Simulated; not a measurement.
# Stack of 1T-SiSe2 under 1T-TiSSe, upper layer turned by 180° in a perpendicular field, part 2 of 2

Aim: how the stack of 1T-SiSe2 under 1T-TiSSe, upper layer turned by 180° screens a field along its normal, and what the field does to its bands. A positive field points along +c.

Plane-wave DFT, PBE-D3(BJ), built-in PAW (the session's first sound run).

So far. Step 9 (Relaxing in the field, field 0.1 V/Å): The dipole is 0.0494 e·Å, 0.0604 e·Å from its value without field. Step 10 (Field on, atoms free, field -0.1 V/Å): The dipole is -0.0731 e·Å, -0.0622 e·Å from its value without field.

### 11. Response, atoms relaxed

This step: plane-wave DFT, PBE-D3(BJ), built-in PAW; response to a field along the normal, atoms relaxed.

The same analysis on the two relaxed runs holds the ionic part too; their mesh is coarser, so small differences from the held value can come from that.

Numbers from this step:

```yaml
equivalent_conductor_thickness_p_eps_0ae: 10.74 Å
distance_between_the_outer_atoms: 8.953 Å
```

Table of dipole of the cell by applied field:

```
applied field (V/Å)  dipole of the cell (e·Å)
            -0.1000                   -0.0731
             0.1000                    0.0494
```

Local field over the applied field, running mean. From the potentials at -0.1 and 0.1 V/Å; running mean over 2.5 Å. Local field over applied field against z:

| z (Å) | local field over applied field |
| --- | --- |
| 5 | 0.995 |
| 6 | 0.962 |
| 7 | 0.792 |
| 8 | 0.464 |
| 9 | 0.150 |
| 10 | -0.0272 |
| 11 | -0.00673 |
| 12 | 0.104 |
| 13 | 0.135 |
| 14 | 0.107 |
| 15 | 0.0829 |
| 16 | -0.0915 |
| 17 | -0.00949 |
| 18 | 0.199 |
| 19 | 0.553 |
| 20 | 0.810 |
| 21 | 0.977 |
| 22 | 0.998 |

The induced electron density oscillates, so the rows of the table below give means over windows of 1 Å about each position, cut where the curve ends. Its maxima inside the range that stand out by 2 % of the span (Å: e/Å³ per V/Å): 7.9: 0.00332, 9.3: 0.00169, 11.7: 0.0228, 14.7: 0.0032, 15.6: -0.00252, 17.0: 0.0194. Its minima: 8.8: -3.5e-4, 10.0: -0.00125, 12.1: -0.0219, 15.3: -0.00379, 16.1: -0.0164, 18.7: -0.00733.

Electrons, planar mean, per unit field. Table of induced electron density by z; means over each step:

```
z (Å)  induced electron density (e/Å³ per V/Å)
    5                                   2.5e-5
    6                                   2.1e-4
    7                                  0.00134
    8                                  0.00266
    9                                   6.4e-4
   10                                  -5.8e-4
   11                                  0.00537
   12                                 -0.00276
   13                                 -0.00243
   14                                  0.00113
   15                                  -4.4e-4
   16                                 -0.00900
   17                                   0.0109
   18                                  -5.0e-4
   19                                 -0.00540
   20                                 -0.00107
   21                                  -1.2e-4
   22                                  -1.1e-5
```

The induced dipole is that of a conductor 10.74 Å thick.

### 12. Varying the input: hamiltonian.xc = "lda"

This step: plane-wave DFT, PBE-D3(BJ), built-in PAW, but for the change named below.

A run with a changed input: it repeats the earlier run at 0.1 V/Å with hamiltonian.xc from pbe to lda.

The input, input.yaml:

```yaml
crystal:
  lattice:
    - [3.4534302972, 0.0, 0.0]
    - [-1.7267151486, 2.9907583676, 0.0]
    - [0.0, 0.0, 26.9500854599]
  atoms:
    - { symbol: Se, position: [0.6666666667, 0.3333333333, 0.3339507035] }
    - { symbol: Si, position: [0.0, 0.0, 0.3874466354] }
    - { symbol: Se, position: [0.3333333333, 0.6666666667, 0.4408586204] }
    - { symbol: Se, position: [0.6666666667, 0.3333333333, 0.5561309824] }
    - { symbol: Ti, position: [0.3333333333, 0.6666666667, 0.6162044011] }
    - { symbol: S, position: [0.0, 0.0, 0.6660492965] }
kpoints:
  mp_grid: { grid: [18, 18, 1] }
  band_path:
    path: [[0, 0, 0], [0.5, 0, 0], [0.33333333, 0.33333333, 0], [0, 0, 0]]
    npoints: 16
hamiltonian:
  xc: lda
  dispersion: d3bj
scf:
  occupations: { method: fermi_dirac, width: 0.05 }
  convergence: { dr2_threshold: 1.0e-10 }
efield:
  axis: 3
  dipole_correction: true
  ramp_position: 0.97
  ramp_width: 0.06
  amplitude: 0.1
output:
  write_potential: true
  write_density: true
  volumetric_format: npy
```

Command:

```
> dft run input.yaml --threads 4 --pin off --max-ram 6144MiB --backend cpu --events-out ev --progress --plain --runs-dir out
```

The job ended after 48 s (4 threads of Arm Neoverse N1, shared host; peak memory 0.85 GiB; 2.5 min of CPU time).

Numbers from this step:

- energy at zero smearing: -20084.9808 eV
- dipole along the normal: 0.05181 e·Å

The electronic bands at the labelled points (eV, zero at the Fermi level):

| point | band 32 | band 33 | band 34 | band 35 | band 36 | band 37 | band 38 | band 39 |
| --- | --- | --- | --- | --- | --- | --- | --- | --- |
| Γ | -0.51 | -0.51 | 0.41 | 0.41 | 0.45 | 0.45 | 1.01 | 2.27 |
| halfway | -1.63 | -0.91 | -0.90 | -0.40 | 0.34 | 1.47 | 1.60 | 1.67 |
| M | -2.05 | -1.55 | -1.13 | -0.86 | -0.03 | 0.24 | 1.42 | 1.78 |
| halfway | -2.22 | -2.17 | -1.63 | -1.38 | 0.65 | 1.39 | 1.51 | 1.66 |
| K | -2.47 | -2.39 | -1.55 | -1.51 | 1.10 | 1.36 | 1.40 | 1.76 |
| halfway | -1.86 | -1.67 | -1.16 | -0.86 | 0.70 | 1.26 | 1.76 | 2.45 |
| Γ | -0.51 | -0.51 | 0.41 | 0.41 | 0.45 | 0.45 | 1.01 | 2.27 |

```
                     quantity  this run  earlier run  difference
dipole along the normal (e·Å)   0.05181      0.04928      0.0025
```

It moves by +0.00253 e·Å.

Of the bands kept, 3 cross the Fermi level on this path.

### 13. The same run with other settings: scf.algorithm = "direct_min"

This step: plane-wave DFT, PBE-D3(BJ), built-in PAW.

Another changed input: it repeats the earlier run at 0.1 V/Å with scf.algorithm to direct_min.

input.yaml, as its differences from that of step 12:

```diff
@@ -18,3 +18,3 @@
 hamiltonian:
-  xc: lda
+  xc: pbe
   dispersion: d3bj
@@ -23,2 +23,3 @@
   convergence: { dr2_threshold: 1.0e-10 }
+  algorithm: direct_min
 efield:
```

Elapsed: 2.8 min, on 4 threads; peak memory 1.1 GiB.

This step gave:

| Item | Value |
| --- | --- |
| energy at zero smearing | -20451.3641 eV |
| dipole along the normal | 0.04927 e·Å |

Electronic bands along the path, in eV, zero at the Fermi level:

```csv
point,band 32,band 33,band 34,band 35,band 36,band 37,band 38,band 39
Γ,-0.56,-0.56,0.35,0.35,0.44,0.44,1.03,2.37
halfway,-1.67,-0.96,-0.95,-0.45,0.35,1.46,1.62,1.70
M,-2.10,-1.59,-1.19,-0.90,-0.01,0.28,1.43,1.79
halfway,-2.27,-2.22,-1.66,-1.43,0.66,1.41,1.53,1.68
K,-2.52,-2.46,-1.59,-1.56,1.13,1.40,1.41,1.78
halfway,-1.89,-1.70,-1.21,-0.91,0.72,1.26,1.77,2.47
Γ,-0.56,-0.56,0.35,0.35,0.44,0.44,1.03,2.37
```

```csv
quantity,this run,earlier run,difference
dipole along the normal (e·Å),0.04927,0.04928,-1.6e-6
```

The dipole moves by under 0.5 % or 5e-5 e·Å. The run took 12 SCF cycles against 13.

Of the bands kept, 3 cross the Fermi level on this path.

### 14. What came out

| Item | Value |
| --- | --- |
| gap without field | none |
| work function, upper face | 5.51 eV |
| step between the vacuum levels | 0.191 eV |
| equivalent conductor thickness, atoms held | 10.6 Å |
| equivalent conductor thickness, atoms relaxed | 10.7 Å |

In words: The induced dipole equals that of a perfect conductor 10.58 Å thick, while the outer atoms lie 8.95 Å apart. The two faces differ: the vacuum level above lies 0.19 eV higher than the one below. Letting the atoms follow the field adds 0.16 Å to the equivalent conductor thickness: the ionic part of the response. There is no gap over 0.03 eV, with or without the field. The main runs have no spin polarisation; a magnetic state could lie lower and would change these results. Spin-orbit coupling is left out.

[Logs are printed without paths, hosts, clocks, repeated set-up lines and the standing remarks that a program may print on its own settings, such as how far it seeks lower states.]

[Hosts, paths, dates, database ids (printed as entryN), source tags and the programs' standing remarks are cut or masked in the printed files.]

[Maps of the electrostatic potential energy from the program leave out the sawtooth potential of an applied field or a dipole correction, so their vacuum need not be flat; planar profiles and work functions include it.]
